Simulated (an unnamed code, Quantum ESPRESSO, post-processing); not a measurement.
Computed results, one entry a study.

B chain with one atom pushed 1.0 Å aside at constant bond length: ballistic transmission. The cell holds 13 atoms: 13 B. Its edges and angles: a = 7.500 Å, b = 7.500 Å, c = 19.419 Å, α = 90.0°, β = 90.0°, γ = 90.0°. Regions: left lead, 6 atoms (6 B); channel, 1 atom (1 B); right lead, 6 atoms (6 B). Vacuum lies along a and b. The structure is stacked along c, and the current runs across the ab planes. The calculation used plane-wave DFT, PBE, GBRV ultrasoft pseudopotentials (and 3 further levels or steps) in Quantum ESPRESSO 7.5, the unnamed code and post-processing, with cutoff 34 Ry, smearing, Marzari-Vanderbilt smearing, smearing width 0.01 Ry, SCF threshold 1.00e-7 Ry, gbrv-pbe-1.5 potentials, 1×1×3 k-mesh, mpi ranks 2, pools 1, omp threads 1 in one of its runs. The conductance from T at the Fermi level, a cell (G₀ = 2e²/h) is 1.08 G₀. The lead channels per spin are 2.00 and the the same conductance by the unnamed code is 1.07 G₀. The junction conducts 1.08 G₀ a cell at the Fermi level (PBE, GBRV ultrasoft). At the Fermi level the junction passes 54 % of what the leads offer. The unnamed code finds a step of 58 meV across the lead's period inside the junction cell: the lead is too short to be bulk-like, which bears on both codes. pwcond's lead, cut out of the junction cell, has fewer channels than the unnamed code's near 0.7 eV, so its T is in doubt there. The geometry is as built, not relaxed, and the leads are short.

Measured cost of this study's runs, whether or not they are used above (PBE, B, 13 atoms), on shared hosts:

| program | run | k-mesh | cutoff | hardware | wall time |
| --- | --- | --- | --- | --- | --- |
| unnamed code | SCF and transmission | 1×1×4 | 420 eV | 2 threads of Arm Neoverse V2 | 19 s |

Each time is that of one step. Some steps read the files of earlier runs, which need not all be listed here.

[Hosts, paths, dates, database ids (printed as entryN), source tags and the programs' standing remarks are cut or masked in the printed files.]

[Maps of the electrostatic potential energy from the unnamed code leave out the sawtooth potential of an applied field or a dipole correction, so their vacuum need not be flat; planar profiles and work functions include it.]
